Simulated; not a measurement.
# AlH3 (model cell, started as ReO3 type): a soft mode frozen in, part 3 of 3

Aim: this structure of AlH3 (model cell, started as ReO3 type) is to be tested for unstable modes, and one is followed downhill.

DFT PBEsol, scalar-relativistic, plane waves, PAW.

So far. Step 5 (Energy along the mode, all amplitudes (two of the runs …): The lowest of the steps tried is at 0.32 Å, 5.05 meV/atom below the parent; the bottom of the well need not coincide with a step. Step 7 (The new phase in its own primitive cell): The largest force component left is 0.053 meV/Å and the pressure is -0.001 GPa, within the tolerances set. The cell now holds 9.27 Å³/atom. The relaxed cell has a = 4.654, c = 6.846 Å (conventional setting).

The structure was built from a prototype and need not be the compound's stable phase.

### 8. Modes of the new phase, k-mesh 8×8×8

A relaxed structure may still be a saddle point, so its zone-centre modes are computed. The response to a homogeneous field gives the Born charges and the dielectric tensor, and its change with displacement the Raman tensors.

Input file input.yaml:

```yaml
crystal:
  lattice:
    - [-2.3269265238, 2.3269265238, 3.4230063558]
    - [2.3269265238, -2.3269265238, 3.4230063558]
    - [2.3269265238, 2.3269265238, -3.4230063558]
  atoms:
    - { symbol: Al, position: [0.0, 0.0, 0.0] }
    - { symbol: Al, position: [0.5, 0.5, 0.0] }
    - { symbol: H, position: [0.25, 0.25, 0.0] }
    - { symbol: H, position: [0.75, 0.75, 0.0] }
    - { symbol: H, position: [0.1774392978, 0.3225607022, 0.5] }
    - { symbol: H, position: [0.8225607022, 0.6774392978, 0.5] }
    - { symbol: H, position: [0.6774392978, 0.1774392978, 0.8548785956] }
    - { symbol: H, position: [0.3225607022, 0.8225607022, 0.1451214044] }
kpoints:
  mp_grid: { grid: [8, 8, 8] }
hamiltonian:
  xc: pbesol
scf:
  occupations: { method: fixed }
output:
  eigenvalues: true
phonons:
  method: dfpt
  dielectric: true
  rigid_motions: translations
  raman: true
```

The run is started by

```
dft run input.yaml --threads 4 --pin off --max-ram 7168MiB --backend cpu --events-out ev --progress --plain --runs-dir out
```

Numbers of over 12 decimals in the logs are rounded to 6 here.

Log:

```text
[...]
Crystal: 8 atoms, lattice volume = 74.137 Å³
Basis set: ecut = 420 eV, 1435 PW (Γ), exchange–correlation on 64×64×64 points (8 copies of the dense FFT grid, shifted against one another)
Bands: 14, of which v1, the nominal top of the filled ones, is band 6 counted from 1 (5 counted from 0)
Symmetry: 16 space group operations
k-points: 260 of 512 (irreducible under 1 space group operation, time reversal used)
[...]
SCF iter   1: F=—  HF=-1142.789256 eV  |F-HF|=—  |Δ(HF+E_count)|=         —  Δρ=7.67e-3  dr2=2.90e-2  ethr=1.77e-3  ⟨swp⟩=4.8  Hψ=19113  notcnv=0  defer=1449
[...]
SCF iter   7: F=-1142.780574 eV  HF=-1142.780574 eV  |F-HF|=2.96e-12  |Δ(HF+E_count)|=  1.75e-10  Δρ=3.82e-8  dr2=1.21e-12  ethr=1.00e-12  ⟨swp⟩=11.3  Hψ=25856  notcnv=0
SCF 1 converged in 7 iterations: F = -1142.780574 eV  dr2 = 1.21e-12
[...]
NSCF: frozen V_eff on 21 k-points
DFPT response loops at Γ: preconditioner auto → none (the input reference at scf.mixing.eps_inf says where Resta's filter doesn't serve); β = 0.50; Broyden in place of MSR1
── the response to a field inside a basis, on 8×8×8 k-points: an SCF that follows is theirs, and a resumed run solves both again ──
Bands: 7, of which v1, the nominal top of the filled ones, is band 6 counted from 1 (5 counted from 0)
k-points: 56
[...]
Eigensolver: Dense (56 Hₖ)
SCF iter   1: F=—  HF=-1142.780853 eV  |F-HF|=—  |Δ(HF+E_count)|=         —  Δρ=2.81e-4  dr2=1.05e-5  ethr=1.00e-1
[...]
SCF iter   4: F=-1142.780865 eV  HF=-1142.780865 eV  |F-HF|=7.28e-12  |Δ(HF+E_count)|=   9.80e-9  Δρ=2.45e-7  dr2=3.71e-11  ethr=7.42e-11
SCF 1 converged in 4 iterations: F = -1142.780865 eV  dr2 = 3.71e-11
[...]
SCF converged after 7 iterations
Free energy (F): -1142.780574 eV
[...]
Internal energy: -1142.780574 eV  (E = F + TS)
E sigma→0 (E₀):  -1142.780574 eV
Fermi energy:    1.425867 eV
[...]
--- Band table (eV; the first three rows and the last of 260) ---
  k-point 0: bands = [... 2 lower, -1.6799, -1.6799, 0.2764, 0.6338, 2.1268, 6.1739, 6.6791, 6.6791, ... 4 higher]
  k-point 1: bands = [... 2 lower, -1.9740, -1.9020, -0.0717, 0.7011, 2.8415, 6.1613, 6.3329, 6.3487, ... 4 higher]
  k-point 2: bands = [... 2 lower, -2.4979, -2.1994, -1.3561, 1.0287, 4.4439, 5.5580, 6.8128, 6.8667, ... 4 higher]
  k-point 259: bands = [... 2 lower, -3.3432, -2.3040, -2.3040, 0.0944, 6.4783, 7.5968, 7.5968, 8.4523, ... 4 higher]
--- Phonons (Γ-DFPT): 6 representative perturbations + reference, on 260 of 512 k-points (Σ response iterations 18) ---
  k mesh reduced under 1 symmetry operation, with k and −k counted as one. Each operation leaves every solved perturbation unchanged. A smaller set is not considered because the run solves the response to a homogeneous field
  ASR residual: 1.989e-5 → 0.000e0 eV/Å²; symmetrization residual: 2.937e-7 eV/Å²
  ASR residual per site (eV/Å²): 2.53e-6 2.53e-6 1.99e-5 1.99e-5 1.44e-5 1.44e-5 1.44e-5 1.44e-5
  Γ frequencies (cm⁻¹): -291.87 -291.87 0.00 0.00 0.00 324.46 324.46 423.92 510.11 557.12 557.12 591.66 673.99 782.76 782.76 829.11 829.11 982.08 1565.82 1596.16 1787.44 1787.44 1841.97 2077.99
  ε∞ (high-frequency dielectric tensor):
        4.367103     0.000000     0.000000
        0.000000     4.367103     0.000000
        0.000000     0.000000     4.253164
  softest optical mode at Γ: -291.87 cm⁻¹; the repairs (sum rule, projections) moved no ω² at Γ by more than (2.70 cm⁻¹)²
  Born effective charges Z* (e; rows j = field, columns β = displacement):
    site 0:
         2.68094   -0.39359   -0.00000
         0.39359    2.68094   -0.00000
        -0.00000   -0.00000    2.80623
    site 1:
         2.68094    0.39359    0.00000
        -0.39359    2.68094    0.00000
        -0.00000    0.00000    2.80623
    site 2:
        -0.57003    0.00000   -0.00000
        -0.00000   -0.57003   -0.00000
        -0.00000    0.00000   -1.61876
    site 3:
        -0.57003    0.00000   -0.00000
        -0.00000   -0.57003   -0.00000
         0.00000    0.00000   -1.61876
    site 4:
        -1.05546   -0.42991   -0.00000
        -0.42991   -1.05546   -0.00000
        -0.00000    0.00000   -0.59373
    site 5:
        -1.05546   -0.42991   -0.00000
        -0.42991   -1.05546   -0.00000
        -0.00000    0.00000   -0.59373
    site 6:
        -1.05546    0.42991   -0.00000
         0.42991   -1.05546   -0.00000
         0.00000    0.00000   -0.59373
    site 7:
        -1.05546    0.42991   -0.00000
         0.42991   -1.05546   -0.00000
         0.00000    0.00000   -0.59373
  Z* charge neutrality: 1.299e-3 e pre-enforcement
  solved inside a basis spanned on kpoints, on 8×8×8 k-points transformed towards the longest dipole: ε∞ is read to err by 1.3e-2, Z* by 1.4e-2 e (field_mesh: kpoints solves on kpoints); Z* is corrected for what the basis lacks
  Raman tensors (in the event stream and the table raman_tensors.tsv): an entry may err by 2.1e-3 Å², one of the second-order susceptibility by 4.6e-20 pm/V (basis, points and sum rule); their sum over the sites missed zero by 1.332e-15 Å² ahead of its enforcement
  optical modes at Γ without the LO–TO term, one row a degenerate level:
      ω (cm⁻¹)  modes    IR ((D/Å)²/amu)  static Raman (Å⁴/amu)  depolarisation
       -291.87      2             0.0000                18.7916           0.750
        324.46      2            15.2619                 0.0000               —
        423.92      1             0.0000                 0.0000               —
        510.11      1            64.1428                 0.0000               —
        557.12      2            60.1233                 0.0000               —
        591.66      1             0.0000                 0.0000               —
        673.99      1             0.0000              1240.6445           0.059
        782.76      2            48.9151                 0.0000               —
        829.11      2             0.0000                 0.9660           0.750
        982.08      1             0.0000                 4.2116           0.750
       1565.82      1             0.0000               237.2304           0.750
       1596.16      1             0.0000                 0.0000               —
       1787.44      2           168.3755                 0.0000               —
       1841.97      1           101.5465                 0.0000               —
       2077.99      1             0.0000                 0.0000               —
  optical modes at Γ + LO–TO along q̂ = [1.0000, 0.0000, 0.0000]:
      ω (cm⁻¹)  modes    IR ((D/Å)²/amu)  static Raman (Å⁴/amu)  depolarisation
       -291.87      2             0.0000                18.7916           0.750
        324.46      1             7.6309                 0.0000               —
        353.23      1             1.0947                 0.0000               —
        423.92      1             0.0000                 0.0000               —
        510.11      1            64.1428                 0.0000               —
        557.12      1            30.0616                 0.0000               —
        591.66      1             0.0000                 0.0000               —
        645.61      1             6.8159                 0.0000               —
        673.99      1             0.0000              1240.6445           0.059
        782.76      1            24.4576                 0.0000               —
        829.11      2             0.0000                 0.9660           0.750
        905.86      1            32.3898                 0.0000               —
        982.08      1             0.0000                 4.2116           0.750
       1565.82      1             0.0000               237.2304           0.750
       1596.16      1             0.0000                 0.0000               —
       1787.44      1            84.1877                 0.0000               —
       1841.97      1           101.5465                 0.0000               —
       1955.81      1           106.0375                 0.0000               —
       2077.99      1             0.0000                 0.0000               —
  optical modes at Γ + LO–TO along q̂ = [0.0000, 1.0000, 0.0000]:
      ω (cm⁻¹)  modes    IR ((D/Å)²/amu)  static Raman (Å⁴/amu)  depolarisation
       -291.87      2             0.0000                18.7916           0.750
        324.46      1             7.6309                 0.0000               —
        353.23      1             1.0947                 0.0000               —
        423.92      1             0.0000                 0.0000               —
        510.11      1            64.1428                 0.0000               —
        557.12      1            30.0616                 0.0000               —
        591.66      1             0.0000                 0.0000               —
        645.61      1             6.8159                 0.0000               —
        673.99      1             0.0000              1240.6445           0.059
        782.76      1            24.4576                 0.0000               —
        829.11      2             0.0000                 0.9660           0.750
        905.86      1            32.3898                 0.0000               —
        982.08      1             0.0000                 4.2116           0.750
       1565.82      1             0.0000               237.2304           0.750
       1596.16      1             0.0000                 0.0000               —
       1787.44      1            84.1877                 0.0000               —
       1841.97      1           101.5465                 0.0000               —
       1955.81      1           106.0375                 0.0000               —
       2077.99      1             0.0000                 0.0000               —
  optical modes at Γ + LO–TO along q̂ = [0.0000, 0.0000, 1.0000]:
      ω (cm⁻¹)  modes    IR ((D/Å)²/amu)  static Raman (Å⁴/amu)  depolarisation
       -291.87      2             0.0000                18.7916           0.750
        324.46      2            15.2619                 0.0000               —
        423.92      1             0.0000                 0.0000               —
        557.12      2            60.1233                 0.0000               —
        591.66      1             0.0000                 0.0000               —
        673.99      1             0.0000              1240.6445           0.059
        779.89      1            40.2752                 0.0000               —
        782.76      2            48.9151                 0.0000               —
        829.11      2             0.0000                 0.9660           0.750
        982.08      1             0.0000                 4.2116           0.750
       1565.82      1             0.0000               237.2304           0.750
       1596.16      1             0.0000                 0.0000               —
       1787.44      2           168.3755                 0.0000               —
       2040.98      1           125.4142                 0.0000               —
       2077.99      1             0.0000                 0.0000               —
```

It took 62 s on 4 threads of Arm Neoverse V2, shared host; peak memory 1.1 GiB; 4 min of CPU time.

Numbers from this step:

| Quantity | Value |
| --- | --- |
| gap on the k-mesh | 0.7010 eV |
| sum-rule residual before enforcement | 1.99e-5 eV/Å² |
| miss of the charge sum rule | 0.001299 e |
| estimated error of the dielectric tensor | 0.01266 |
| estimated error of the Born charges | 0.01386 e |
| point group | 4/mmm |
| highest optical mode at the zone centre (no LO-TO term) | 2078 cm⁻¹ |
| lowest optical zone-centre mode | -291.9 cm⁻¹ |
| mean high-frequency dielectric constant | 4.329 |
| largest Born charge (third of the trace) | 2.723 e |
| top of the zone-centre spectrum with the field | 2078 cm⁻¹ |

Without the LO-TO term. Patterns of degenerate modes are one choice out of their space. Modes at Γ, with each element's share of the kinetic energy (negative means imaginary):

```
mode  frequency (cm⁻¹)  symmetry  Al %  H %
   1            -291.9        Eg     0  100
   2            -291.9        Eg     0  100
   3               0.0  acoustic    90   10
   4               0.0  acoustic    90   10
   5               0.0  acoustic    90   10
   6             324.5        Eu    87   13
   7             324.5        Eu    87   13
   8             423.9       A1u   100    0
   9             510.1       A2u     8   92
  10             557.1        Eu     7   93
  11             557.1        Eu     7   93
  12             591.7       B1u     0  100
  13             674.0       A1g     0  100
  14             782.8        Eu    14   86
  15             782.8        Eu    14   86
  16             829.1        Eg     0  100
  17             829.1        Eg     0  100
  18             982.1       B2g     0  100
  19            1565.8       B1g     0  100
  20            1596.2       A2g     0  100
  21            1787.4        Eu     2   98
  22            1787.4        Eu     2   98
  23            1842.0       A2u     2   98
  24            2078.0       A2g     0  100
```

Displacements in mode 1 (-291.9 cm⁻¹), the largest set to 1:
```
Al1  0.00  0.00  0.00
Al2  0.00  0.00  0.00
H3  -0.13  1.00  0.00
H4   0.13 -1.00  0.00
H5   0.00  0.00 -0.59
H6   0.00  0.00  0.59
H7   0.00  0.00  0.76
H8   0.00  0.00 -0.76
```

Displacements in mode 8 (423.9 cm⁻¹), the largest set to 1:
```
Al1  0.00  0.00  1.00
Al2  0.00  0.00 -1.00
H3   0.00  0.00  0.00
H4   0.00  0.00  0.00
H5   0.00  0.00  0.00
H6   0.00  0.00  0.00
H7   0.00  0.00  0.00
H8   0.00  0.00  0.00
```

Optical modes at the zone centre, without and with the macroscopic field of the longitudinal modes; each column is sorted by frequency, so a row need not hold one and the same mode. Modes with and without the field, by row:

```
rank among optical modes  no field (cm⁻¹)  q along (1, 0, 0) (cm⁻¹)  q along (0, 0, 1) (cm⁻¹)
                       1           -291.9                    -291.9                    -291.9
                       2           -291.9                    -291.9                    -291.9
                       3            324.5                     324.5                     324.5
                       4            324.5                     353.2                     324.5
                       5            423.9                     423.9                     423.9
                       6            510.1                     510.1                     557.1
                       7            557.1                     557.1                     557.1
                       8            557.1                     591.7                     591.7
                       9            591.7                     645.6                       674
                      10              674                       674                     779.9
                      11            782.8                     782.8                     782.8
                      12            782.8                     829.1                     782.8
                      13            829.1                     829.1                     829.1
                      14            829.1                     905.9                     829.1
                      15            982.1                     982.1                     982.1
                      16             1566                      1566                      1566
                      17             1596                      1596                      1596
                      18             1787                      1787                      1787
                      19             1787                      1842                      1787
                      20             1842                      1956                      2041
                      21             2078                      2078                      2078
```

Born charge (rows field, columns displacement) (e), principal values of the symmetric part by kind of site:

```
atom  atoms with these values    low  middle   high   mean
 Al1                        2   2.68    2.68   2.81   2.72
  H3                        2  -1.62   -0.57  -0.57  -0.92
  H5                        4  -1.49   -0.63  -0.59  -0.90
```

In full for Al1:

```
 2.68 -0.39  0.00
 0.39  2.68  0.00
 0.00  0.00  2.81
```

High-frequency dielectric tensor:

```
4.37 0.00 0.00
0.00 4.37 0.00
0.00 0.00 4.25
```

Transverse modes; imaginary modes are left out. Infrared lines, with heights relative to the strongest:

```
position (cm⁻¹)  label  relative intensity
            324     Eu                 9.1
            424    A1u                 0.0
            510    A2u                  38
            557     Eu                  36
            592    B1u                 0.0
            674    A1g                 0.0
            783     Eu                  29
            829     Eg                 0.0
            982    B2g                 0.0
           1566    B1g                 0.0
           1596    A2g                 0.0
           1787     Eu                 100
           1842    A2u                  60
           2078    A2g                 0.0
```

Activity x (w_L - w)^4 (n + 1)/w, 532 nm, 300 K; imaginary modes are left out; the tensors are static ones, while 532 nm light lies above the computed direct gap, where resonance would change the heights; modes without the macroscopic field alone. Raman lines, with heights relative to the strongest:

```
position (cm⁻¹)  label  relative intensity
            324     Eu                 0.0
            424    A1u                 0.0
            510    A2u                 0.0
            557     Eu                 0.0
            592    B1u                 0.0
            674    A1g                 100
            783     Eu                 0.0
            829     Eg                 0.1
            982    B2g                 0.2
           1566    B1g                 6.5
           1596    A2g                 0.0
           1787     Eu                 0.0
           1842    A2u                 0.0
           2078    A2g                 0.0
```

Before it was imposed, the acoustic sum rule was missed by 2.0e-5 eV/Å² and the charge sum rule by 0.0013 e. Small misses are needed for a sound result but don't prove that mesh and cutoff are converged. The lowest optical mode is imaginary, 291.9i cm⁻¹, so the energy falls along it.

### 9. Results

```yaml
unstable_mode_of_the_parent: q = (-0.5, -0.5, -0.5), 315i cm⁻¹
depth_at_the_lowest_point_sampled: 5.05 meV/atom
largest_atomic_shift_at_that_point: 0.32 Å
space_group_reached_within_0p01_a: I4/mcm
energy_gained_over_the_parent_first_relaxation_on_the_mesh_of_the_frozen_mode: 12.1 meV/atom
volume_per_atom_phase_reached: 9.27 Å³
gap_on_the_k_mesh_phase_reached: 0.701 eV
lowest_optical_zone_centre_mode_phase_reached: -292 cm⁻¹
highest_optical_mode_at_the_zone_centre_no_lo_to_term_phase_reached: 2078 cm⁻¹
```

**Reading.** Along this mode the structure falls into I4/mcm, 12.1 meV/atom below the parent. At the parent's cell the well is 5.053 meV/atom deep on the steps tried, with its lowest point at a shift of 0.32 Å. Relaxing atoms and cell changes the gain by +7.09 meV/atom against the lowest step (energies at zero smearing). The new phase still has an imaginary mode at the zone centre of its cell, so it is a saddle point on the way to a lower structure. Of the 4 patterns followed to their end from this parent, this one ends 28.1 meV/atom above the lowest, R-3c. Each path keeps the symmetry of its pattern, so a lower phase may lie along a pattern not tried. The starting cell was built on a prototype and not taken from a measurement, so the phase need not exist.

[Logs are printed without paths, hosts, clocks, repeated set-up lines and the standing remarks that a program may print on its own settings, such as how far it seeks lower states.]

[Hosts, paths, dates, database ids (printed as entryN), source tags and the programs' standing remarks are cut or masked in the printed files.]
